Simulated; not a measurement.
## BaMgHN (built on the sites of a database entry of Ba2HN), mode at q = (0, 0, -0.5) of 36.7i cm⁻¹, pattern of space group no. 9: energy from the parent against largest atomic shift, fitted and tested on a withheld row

System: BaMgHN (built on the sites of a database entry of Ba2HN), mode at q = (0, 0, -0.5) of 36.7i cm⁻¹, pattern of space group no. 9, 2 Mg, 2 Ba, 2 H and 2 N in the cell. Cell as run: a = 3.473, b = 6.015, c = 6.328 Å, angles 80.9, 74.1, 90.0°, 8 atoms. From the study “BaMgHN (built on the sites of a database entry of Ba2HN): following an unstable mode”.

Method: DFT LDA, scalar-relativistic, plane waves, PAW. Settings shared by all rows: cutoff 420 eV. How so shallow a well moves with the k mesh was not tested. Each path keeps the symmetry of its pattern, so a lower phase may lie along a pattern not tried. The q mesh stands for a supercell only 6.9 Å across, so branches between the solved wavevectors are rough. Spin-orbit coupling is left out, which can matter for the heavy elements here. The starting cell was built on a prototype and not taken from a measurement, so the phase need not exist.

Computed values, one withheld:

```tsv
largest atomic shift (Å)	energy from the parent (meV/atom)
0	0.000
0.04	?
0.08	-0.019
0.14	-0.035
0.22	0.046
0.32	0.600
0.45	2.907
0.6	9.460
```

Fit the rows given and predict the energy from the parent at largest atomic shift = 0.04 Å.

**Law.** Measured from the parent, where it is zero, the energy is expanded in even powers of the amplitude, as for a mode whose two signs are alike. In symbols, E = c2 u² + c4 u⁴ + c6 u⁶, with energy from the parent in meV/atom.

**Fit.** Least squares on 6 rows gives c2 = -3.59994, c4 = 95.9834 and c6 = -36.0835.

```tsv
largest atomic shift (Å)	computed	fit	computed − fit
0.08	-0.019	-0.0191	0.0001
0.14	-0.035	-0.0340	-0.0010
0.22	0.046	0.0465	-0.0005
0.32	0.600	0.5991	0.0009
0.45	2.907	2.9073	-0.0003
0.6	9.460	9.4600	0.0000
```

The quadratic term is negative, so the parent is unstable along this mode; the fit's minimum lies at u = 0.138 Å, 0.034 meV/atom down.

**Prediction.** At largest atomic shift = 0.04 Å the law predicts -0.0055 meV/atom. The computed value is -0.006 meV/atom, within one unit of its last digit of the prediction. The row lies between zero, where the law vanishes, and the first fitted row, so this is an interpolation. The miss is of the size of the rounding of the printed values.

Measured cost of this study's runs, whether or not they are used above (LDA, BaMgHN, cutoff 420 eV), all on 4 threads of Arm Neoverse V1, shared host:

| run | atoms | k-mesh | q-mesh | runs | wall time |
| --- | --- | --- | --- | --- | --- |
| SCF | 4 | 6×6×6 | – | 1 | 1.3 s |
| cell relaxation | 4 | 6×6×6 | – | 1 | 11 s |
| cell relaxation | 4 | 9×9×9 | – | 2 | 15 to 21 s each |
| DFPT phonons and Raman tensors | 4 | 9×9×9 | – | 1 | 7.7 min |
| DFPT phonons | 4 | 10×10×10 | 2×2×2 | 1 | 9.2 min |
| SCF | 8 | 8×4×8 | – | 8 | 9 to 15 s each |

[Logs are printed without paths, hosts, clocks, repeated set-up lines and the standing remarks that a program may print on its own settings, such as how far it seeks lower states.]

[Hosts, paths, dates, database ids (printed as entryN), source tags and the programs' standing remarks are cut or masked in the printed files.]
